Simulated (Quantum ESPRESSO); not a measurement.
# ordered Ga(1-x)In(x)P in the cubic cell, stepped through the share x of In, part 5 of 7

Wanted: a table for ordered Ga(1-x)In(x)P in the cubic cell against the share x of In, and what can be fitted to it.

Quantum ESPRESSO 7.5; plane-wave DFT, LDA, GBRV ultrasoft pseudopotentials.

So far. Step 2 (Relaxing cell and ions, 0):  The last row is no step: it is a fresh SCF in the final cell with a new plane-wave basis, +2 meV from the row before. Step 5 (Variable-cell relaxation, 0.25):  The last row is no step: it is a fresh SCF in the final cell with a new plane-wave basis, +2 meV from the row before.

## 8. Relaxing cell and ions, 0.5

System of this step: Ga(1-x)In(x)P, x = 2/4, cubic cell. Symmetry: P-4m2, No. 115, tetragonal system. The conventional cell has a = 3.982 Å, b = 3.982 Å, c = 5.632 Å, α = 90.00°, β = 90.00°, γ = 90.00°. Nearest to In lie 4 P at 2.44 Å. Nearest to Ga lie 4 P at 2.44 Å. Nearest to P lie 2 In at 2.44 Å and 2 Ga at 2.44 Å. Farther neighbours are not listed.

Contents of m2.relax.in:

```
&control
  prefix = 'm2.relax'
  outdir = './out'
  pseudo_dir = './pseudo'
  nstep = 60
  forc_conv_thr = 0.0004
  calculation = 'vc-relax'
/
&system
  ibrav = 0
  nat = 8
  ntyp = 3
  ecutwfc = 50
  ecutrho = 250
  occupations = 'fixed'
/
&electrons
  conv_thr = 1e-10
  mixing_beta = 0.6
  electron_maxstep = 120
/
&ions
/
&cell
  cell_dofree = 'xyz'
  press_conv_thr = 0.3
/
ATOMIC_SPECIES
  In  114.8180  in_lda_v1.4.uspp.F.UPF
  Ga  69.7230  ga_lda_v1.4.uspp.F.UPF
  P   30.9738  p_lda_v1.5.uspp.F.UPF
CELL_PARAMETERS angstrom
  5.63177000000000 0.00000000000000 0.00000000000000
  0.00000000000000 5.63177000000000 0.00000000000000
  0.00000000000000 0.00000000000000 5.63177000000000
ATOMIC_POSITIONS crystal
  In  0.000000000000 0.000000000000 0.000000000000
  Ga  0.500000000000 0.500000000000 0.000000000000
  In  0.500000000000 0.000000000000 0.500000000000
  Ga  0.000000000000 0.500000000000 0.500000000000
  P   0.250000000000 0.250000000000 0.250000000000
  P   0.750000000000 0.750000000000 0.250000000000
  P   0.750000000000 0.250000000000 0.750000000000
  P   0.250000000000 0.750000000000 0.750000000000
K_POINTS automatic
  4 4 4 0 0 0
```

Run with:

```
$ OMP_NUM_THREADS=1 mpirun -n 4 pw.x -nk 4 -in m2.relax.in > m2.relax.out
```

The log of the run:

```text
[banner, memory and clock lines left out]
Program PWSCF v.7.5 starts
[...]
Message from routine setup:
[...]
number of electrons       =        84.00
     number of Kohn-Sham states=           42
     kinetic-energy cutoff     =      50.0000  Ry
     charge density cutoff     =     250.0000  Ry
[...]
number of k points=    18
[...]
Dense  grid:    80581 G-vectors     FFT dimensions: (  54,  54,  54)
[...]
Starting wfcs are   58 randomized atomic wfcs
[...]
estimated scf accuracy    <     212.32972261 Ry
[...]
estimated scf accuracy    <     767.01158724 Ry
[...]
estimated scf accuracy    <     169.52293671 Ry
[...]
estimated scf accuracy    <      15.11811827 Ry
[...]
estimated scf accuracy    <       7.85784397 Ry
[...]
estimated scf accuracy    <       4.24954484 Ry
[...]
estimated scf accuracy    <       1.29594199 Ry
[...]
estimated scf accuracy    <       0.34439173 Ry
[...]
estimated scf accuracy    <       0.35802455 Ry
[...]
estimated scf accuracy    <       0.27998378 Ry
[...]
estimated scf accuracy    <       0.12968286 Ry
[...]
estimated scf accuracy    <       0.02340104 Ry
[...]
estimated scf accuracy    <       0.01505011 Ry
[...]
estimated scf accuracy    <       0.00729454 Ry
[...]
estimated scf accuracy    <       0.00271485 Ry
[...]
estimated scf accuracy    <       0.00039742 Ry
[...]
estimated scf accuracy    <       0.00003874 Ry
[...]
estimated scf accuracy    <       0.00001574 Ry
[...]
estimated scf accuracy    <       0.00000104 Ry
[...]
estimated scf accuracy    <       0.00000015 Ry
[...]
estimated scf accuracy    <       0.00000007 Ry
[...]
estimated scf accuracy    <          7.0E-09 Ry
[...]
estimated scf accuracy    <          1.3E-09 Ry
[...]
highest occupied level (ev):     7.3139
!    total energy              =   -1158.56463401 Ry
     estimated scf accuracy    <          6.0E-11 Ry
[...]
one-electron contribution =    -930.51840477 Ry
     hartree contribution      =     505.75832765 Ry
     xc contribution           =    -193.72521822 Ry
     ewald contribution        =    -540.07933867 Ry
     convergence has been achieved in  24 iterations
[...]
Total force =     0.121165     Total SCF correction =     0.000013
[...]
estimated scf accuracy    <       0.00047781 Ry
[...]
estimated scf accuracy    <       0.00022365 Ry
[...]
estimated scf accuracy    <       0.00000824 Ry
[...]
estimated scf accuracy    <       0.00000212 Ry
[...]
estimated scf accuracy    <       0.00000030 Ry
[...]
estimated scf accuracy    <          9.5E-09 Ry
[...]
estimated scf accuracy    <          3.5E-09 Ry
[...]
highest occupied level (ev):     7.3125
!    total energy              =   -1158.57730685 Ry
     estimated scf accuracy    <          4.0E-11 Ry
[...]
one-electron contribution =    -931.81825536 Ry
     hartree contribution      =     506.41332359 Ry
     xc contribution           =    -193.71718286 Ry
     ewald contribution        =    -539.45519222 Ry
     convergence has been achieved in   8 iterations
[...]
Total force =     0.088051     Total SCF correction =     0.000005
[...]
estimated scf accuracy    <       0.00110299 Ry
[...]
estimated scf accuracy    <       0.00052835 Ry
[...]
estimated scf accuracy    <       0.00001806 Ry
[...]
estimated scf accuracy    <       0.00000662 Ry
[...]
estimated scf accuracy    <       0.00000078 Ry
[...]
estimated scf accuracy    <       0.00000005 Ry
[...]
estimated scf accuracy    <       0.00000001 Ry
[...]
estimated scf accuracy    <          7.5E-10 Ry
[...]
highest occupied level (ev):     7.3770
!    total energy              =   -1158.58906473 Ry
     estimated scf accuracy    <          5.1E-12 Ry
[...]
one-electron contribution =    -932.71479921 Ry
     hartree contribution      =     507.01468940 Ry
     xc contribution           =    -193.72772707 Ry
     ewald contribution        =    -539.16122785 Ry
     convergence has been achieved in   9 iterations
[...]
Total force =     0.039246     Total SCF correction =     0.000001
[...]
estimated scf accuracy    <       0.00081310 Ry
[...]
estimated scf accuracy    <       0.00041729 Ry
[...]
estimated scf accuracy    <       0.00001266 Ry
[...]
estimated scf accuracy    <       0.00000556 Ry
[...]
estimated scf accuracy    <       0.00000051 Ry
[...]
estimated scf accuracy    <       0.00000003 Ry
[...]
estimated scf accuracy    <          8.9E-09 Ry
[...]
estimated scf accuracy    <          1.0E-09 Ry
[...]
highest occupied level (ev):     7.4823
!    total energy              =   -1158.59214844 Ry
     estimated scf accuracy    <          6.5E-12 Ry
[...]
one-electron contribution =    -932.73518417 Ry
     hartree contribution      =     507.25919971 Ry
     xc contribution           =    -193.75373161 Ry
     ewald contribution        =    -539.36243237 Ry
     convergence has been achieved in   9 iterations
[...]
Total force =     0.001751     Total SCF correction =     0.000003
[...]
estimated scf accuracy    <       0.00000073 Ry
[...]
estimated scf accuracy    <       0.00000013 Ry
[...]
estimated scf accuracy    <       0.00000001 Ry
[...]
estimated scf accuracy    <          1.6E-09 Ry
[...]
estimated scf accuracy    <          7.4E-11 Ry
[...]
estimated scf accuracy    <          5.3E-12 Ry
[...]
highest occupied level (ev):     7.4962
!    total energy              =   -1158.59217632 Ry
     estimated scf accuracy    <          5.2E-13 Ry
[...]
one-electron contribution =    -932.41224639 Ry
     hartree contribution      =     507.13459104 Ry
     xc contribution           =    -193.75854286 Ry
     ewald contribution        =    -539.55597811 Ry
     convergence has been achieved in   7 iterations
[...]
Total force =     0.000742     Total SCF correction =     0.000000
[...]
estimated scf accuracy    <       0.00000047 Ry
[...]
estimated scf accuracy    <       0.00000005 Ry
[...]
estimated scf accuracy    <          4.4E-09 Ry
[...]
estimated scf accuracy    <          5.4E-10 Ry
[...]
estimated scf accuracy    <          3.1E-11 Ry
[...]
estimated scf accuracy    <          3.1E-12 Ry
[...]
highest occupied level (ev):     7.5103
!    total energy              =   -1158.59219775 Ry
     estimated scf accuracy    <          3.1E-13 Ry
[...]
one-electron contribution =    -932.12932337 Ry
     hartree contribution      =     507.02890887 Ry
     xc contribution           =    -193.76317109 Ry
     ewald contribution        =    -539.72861216 Ry
     convergence has been achieved in   7 iterations
[...]
Total force =     0.000314     Total SCF correction =     0.000000
[...]
estimated scf accuracy    <       0.00000092 Ry
[...]
estimated scf accuracy    <       0.00000011 Ry
[...]
estimated scf accuracy    <       0.00000001 Ry
[...]
estimated scf accuracy    <          1.2E-09 Ry
[...]
estimated scf accuracy    <          6.6E-11 Ry
[...]
estimated scf accuracy    <          1.1E-11 Ry
[...]
highest occupied level (ev):     7.5286
!    total energy              =   -1158.59221807 Ry
     estimated scf accuracy    <          8.1E-13 Ry
[...]
one-electron contribution =    -931.79304359 Ry
     hartree contribution      =     506.90513113 Ry
     xc contribution           =    -193.76888372 Ry
     ewald contribution        =    -539.93542190 Ry
     convergence has been achieved in   7 iterations
[...]
Total force =     0.000159     Total SCF correction =     0.000000
[...]
estimated scf accuracy    <       0.00000063 Ry
[...]
estimated scf accuracy    <       0.00000010 Ry
[...]
estimated scf accuracy    <       0.00000001 Ry
[...]
estimated scf accuracy    <          1.0E-09 Ry
[...]
estimated scf accuracy    <          5.3E-11 Ry
[...]
estimated scf accuracy    <          3.4E-12 Ry
[...]
```

Wall time 9.3 min (4 MPI ranks of Arm Neoverse V1, shared host); peak memory 0.82 GiB; 37 min of CPU time.

The steps of the relaxation:

| step | energy less that of the first step (eV) | largest force (eV/Å) | volume (Å³) |
| --- | --- | --- | --- |
| 1 | 0.0000 | 1.5576 | 178.62 |
| 2 | -0.1724 | 1.1319 | 178.62 |
| 3 | -0.3324 | 0.5045 | 177.86 |
| 4 | -0.3744 | 0.0225 | 176.69 |
| 5 | -0.3747 | 0.0095 | 176.51 |
| 6 | -0.3750 | 0.0040 | 176.34 |
| 7 | -0.3753 | 0.0020 | 176.13 |
| 8 | -0.3754 | 0.0053 | 176.02 |
| 9 | -0.3755 | 0.0049 | 176.04 |
| 10 | -0.3756 | 0.0020 | 176.14 |
| 11 | -0.3756 | 0.0004 | 176.20 |
| 12 | -0.3740 | 0.0004 | 176.20 |

| cell as run | before | after | change |
| --- | --- | --- | --- |
| a (Å) | 5.632 | 5.590 | -0.7 % |
| b (Å) | 5.632 | 5.639 | +0.1 % |
| c (Å) | 5.632 | 5.590 | -0.7 % |
| volume (Å³/atom) | 22.33 | 22.02 | -1.4 % |

The atoms that moved most (Å, as changes of fractional coordinates times the final cell):

| atom | dx | dy | dz | length |
| --- | --- | --- | --- | --- |
| P8 | 0.000 | -0.119 | 0.000 | 0.119 |
| P7 | 0.000 | 0.119 | 0.000 | 0.119 |
| P6 | 0.000 | -0.119 | 0.000 | 0.119 |
| P5 | 0.000 | 0.119 | 0.000 | 0.119 |

The relaxed structure:

```cif
data_structure
_symmetry_space_group_name_H-M 'P 1'
_symmetry_Int_Tables_number 1
_cell_length_a 5.5899
_cell_length_b 5.6390
_cell_length_c 5.5899
_cell_angle_alpha 90.000
_cell_angle_beta 90.000
_cell_angle_gamma 90.000
_cell_volume 176.20
loop_
_atom_site_label
_atom_site_type_symbol
_atom_site_fract_x
_atom_site_fract_y
_atom_site_fract_z
_atom_site_occupancy
In1 In 0.00000 0.00000 0.00000 1
Ga2 Ga 0.50000 0.50000 0.00000 1
In3 In 0.50000 0.00000 0.50000 1
Ga4 Ga 0.00000 0.50000 0.50000 1
P5 P 0.25000 0.27105 0.25000 1
P6 P 0.75000 0.72895 0.25000 1
P7 P 0.75000 0.27105 0.75000 1
P8 P 0.25000 0.72895 0.75000 1
```

 The last row is no step: it is a fresh SCF in the final cell with a new plane-wave basis, +2 meV from the row before.

Read from the output:

| Property | Result |
| --- | --- |
| free energy | -15763.4488 eV |
| valence top, on the run's zero | 7.530 eV |

## 9. Ground state, 0.5

Contents of m2.scf.in:

```
&control
  prefix = 'm2.scf'
  outdir = './out'
  pseudo_dir = './pseudo'
  calculation = 'scf'
  tprnfor = .true.
/
&system
  ibrav = 0
  nat = 8
  ntyp = 3
  ecutwfc = 40
  ecutrho = 200
  occupations = 'fixed'
  nbnd = 46
/
&electrons
  conv_thr = 1e-09
  mixing_beta = 0.6
  electron_maxstep = 120
/
ATOMIC_SPECIES
  In  114.8180  in_lda_v1.4.uspp.F.UPF
  Ga  69.7230  ga_lda_v1.4.uspp.F.UPF
  P   30.9738  p_lda_v1.5.uspp.F.UPF
CELL_PARAMETERS angstrom
  5.58987454200000 0.00000000000000 0.00000000000000
  0.00000000000000 5.63898366200000 0.00000000000000
  0.00000000000000 0.00000000000000 5.58987454200000
ATOMIC_POSITIONS crystal
  In  0.000000000000 0.000000000000 0.000000000000
  Ga  0.500000000000 0.500000000000 0.000000000000
  In  0.500000000000 0.000000000000 0.500000000000
  Ga  0.000000000000 0.500000000000 0.500000000000
  P   0.250000000000 0.271054442800 0.250000000000
  P   0.750000000000 0.728945557200 0.250000000000
  P   0.750000000000 0.271054442800 0.750000000000
  P   0.250000000000 0.728945557200 0.750000000000
K_POINTS automatic
  6 6 6 0 0 0
```

Run with:

```
$ OMP_NUM_THREADS=1 mpirun -n 4 pw.x -nk 4 -in m2.scf.in > m2.scf.out
```

The log of the run:

```text
[banner, memory and clock lines left out]
Program PWSCF v.7.5 starts
[...]
Message from routine setup:
[...]
number of electrons       =        84.00
     number of Kohn-Sham states=           46
     kinetic-energy cutoff     =      40.0000  Ry
     charge density cutoff     =     200.0000  Ry
[...]
number of k points=    40
[...]
Dense  grid:    56779 G-vectors     FFT dimensions: (  48,  48,  48)
[...]
Starting wfcs are   58 randomized atomic wfcs
[...]
estimated scf accuracy    <     204.72484186 Ry
[...]
estimated scf accuracy    <     735.32727651 Ry
[...]
estimated scf accuracy    <     168.43228398 Ry
[...]
estimated scf accuracy    <      14.40414104 Ry
[...]
estimated scf accuracy    <       7.09698349 Ry
[...]
estimated scf accuracy    <       4.38825682 Ry
[...]
estimated scf accuracy    <       0.86599444 Ry
[...]
estimated scf accuracy    <       0.39151799 Ry
[...]
estimated scf accuracy    <       0.40552917 Ry
[...]
estimated scf accuracy    <       0.02812771 Ry
[...]
estimated scf accuracy    <       0.01020683 Ry
[...]
estimated scf accuracy    <       0.00216294 Ry
[...]
estimated scf accuracy    <       0.00082875 Ry
[...]
estimated scf accuracy    <       0.00050236 Ry
[...]
estimated scf accuracy    <       0.00011439 Ry
[...]
estimated scf accuracy    <       0.00002447 Ry
[...]
estimated scf accuracy    <       0.00000192 Ry
[...]
estimated scf accuracy    <       0.00000022 Ry
[...]
estimated scf accuracy    <          5.0E-09 Ry
[...]
estimated scf accuracy    <          5.5E-09 Ry
[...]
highest occupied, lowest unoccupied level (ev):     7.5288    8.4513
!    total energy              =   -1158.58029818 Ry
     estimated scf accuracy    <          2.2E-11 Ry
[...]
one-electron contribution =    -931.98552981 Ry
     hartree contribution      =     506.99717503 Ry
     xc contribution           =    -193.76704957 Ry
     ewald contribution        =    -539.82489383 Ry
     convergence has been achieved in  21 iterations
[...]
Total force =     0.000030     Total SCF correction =     0.000007
[...]
```

The job ended after 2.3 min (4 MPI ranks; peak memory 0.63 GiB; 9 min of CPU time).

This step gave:

| Property | Result |
| --- | --- |
| free energy | -15763.2880 eV |
| valence top, on the run's zero | 7.529 eV |
| conduction bottom, on the run's zero | 8.451 eV |
| gap by band count | 0.9225 eV |

## 10. Complex band structure, 0.5

Contents of m2.cbs.in:

```
&inputcond
  outdir = './out'
  prefixl = 'm2.scf'
  band_file = 'm2.cbs'
  ikind = 0
  ewind = 4.0
  epsproj = 1e-05
  nz1 = 7
  energy0 = 3.5
  denergy = -0.1
/
3
  0.00000000 0.00000000 1.00000000
  0.50000000 0.00000000 1.00000000
  0.50000000 0.50000000 1.00000000
46
```

Run with:

```
$ OMP_NUM_THREADS=1 mpirun -n 4 pwcond.x -in m2.cbs.in > m2.cbs.out
```

The log of the run:

```text
[banner, memory and clock lines left out]
Program PWCOND v.7.5 starts

          URL

     ./out/m2.scf.save/

     IMPORTANT: XC functional enforced from input :
     Exchange-correlation= PZ
                           (   1   1   0   0   0   0   0)
     Any further DFT definition will be discarded
     Please, verify this is what you really want

     Reading collected, re-writing distributed wavefunctions

===== INPUT FILE containing the left lead =====

     GEOMETRY:

     lattice parameter (alat)  =      10.5633  a.u.
     the volume                =    1189.0539 (a.u.)^3
[...]
---  ie =         46  ik =          3
 Nchannels of the left tip =            2
 Right moving states:
   k1(2pi/a)   k2(2pi/a)   E-Ef (eV)
   0.3399707   0.0000000  -1.0000000
   0.3399975   0.0000000  -1.0000000
 Left moving states:
   k1(2pi/a)   k2(2pi/a)   E-Ef (eV)
  -0.3399707   0.0000000  -1.0000000
  -0.3399975   0.0000000  -1.0000000

Note: The following floating-point exceptions are signalling: IEEE_UNDERFLOW_FLAG
Note: The following floating-point exceptions are signalling: IEEE_UNDERFLOW_FLAG
Note: The following floating-point exceptions are signalling: IEEE_UNDERFLOW_FLAG
Note: The following floating-point exceptions are signalling: IEEE_UNDERFLOW_FLAG
```

Elapsed: 35 min, on 4 MPI ranks; peak memory 0.74 GiB.

K across = (0, 0) in the cell's reciprocal vectors; values within 0.0025 1/Å of each other count once, columns are sorted by size at each energy, a dash where no further value was kept. Im kz of the slowest decaying states against energy, zero at the highest filled level of the SCF mesh:

| energy (eV) | decay 1 (Å⁻¹) | decay 2 (Å⁻¹) | decay 3 (Å⁻¹) |
| --- | --- | --- | --- |
| -1.00 | 0.275 | 0.294 | 0.304 |
| -0.80 | 0.269 | 0.293 | 0.305 |
| -0.70 | 0.264 | 0.292 | 0.304 |
| -0.50 | 0.251 | 0.287 | 0.302 |
| -0.40 | 0.241 | 0.284 | 0.3 |
| -0.20 | 0.064 | 0.206 | 0.275 |
| -0.10 | 0.171 | 0.27 | 0.291 |
| 0.00 | 0.006 | 0.01 | 0.188 |
| 0.10 | 0.042 | 0.099 | 0.201 |
| 0.20 | 0.055 | 0.137 | 0.209 |
| 0.40 | 0.066 | 0.186 | 0.22 |
| 0.60 | 0.064 | 0.215 | 0.218 |
| 0.70 | 0.058 | 0.204 | 0.225 |
| 0.90 | 0.021 | 0.177 | 0.221 |
| 1.00 | 0.161 | 0.215 | 0.256 |
| 1.20 | 0.121 | 0.185 | 0.195 |
| 1.30 | 0.092 | 0.166 | 0.182 |
| 1.50 | 0.084 | 0.11 | 0.146 |
| 1.60 | 0.056 | 0.135 | 0.155 |
| 1.80 | 0.086 | 0.124 | 0.267 |
| 1.90 | 0.04 | 0.093 | 0.272 |
| 2.10 | 0.271 | 1.23 | 1.26 |
| 2.30 | 0.267 | 1.22 | 1.24 |
| 2.40 | 0.264 | 1.21 | 1.23 |
| 2.60 | 0.254 | 1.19 | 1.22 |
| 2.70 | 0.248 | 1.18 | 1.21 |
| 2.90 | 0.02 | 0.233 | 1.17 |
| 3.00 | 0.224 | 1.16 | 1.18 |
| 3.20 | 0.202 | 1.14 | 1.17 |
| 3.30 | 0.055 | 0.189 | 1.13 |
| 3.50 | 0.113 | 0.155 | 1.11 |

(Part 5 of 7 ends here.)

[Logs are printed without paths, hosts, clocks, repeated set-up lines and the standing remarks that a program may print on its own settings, such as how far it seeks lower states.]

[Hosts, paths, dates, database ids (printed as entryN), source tags and the programs' standing remarks are cut or masked in the printed files.]

[Maps of the electrostatic potential energy from the unnamed code leave out the sawtooth potential of an applied field or a dipole correction, so their vacuum need not be flat; planar profiles and work functions include it.]
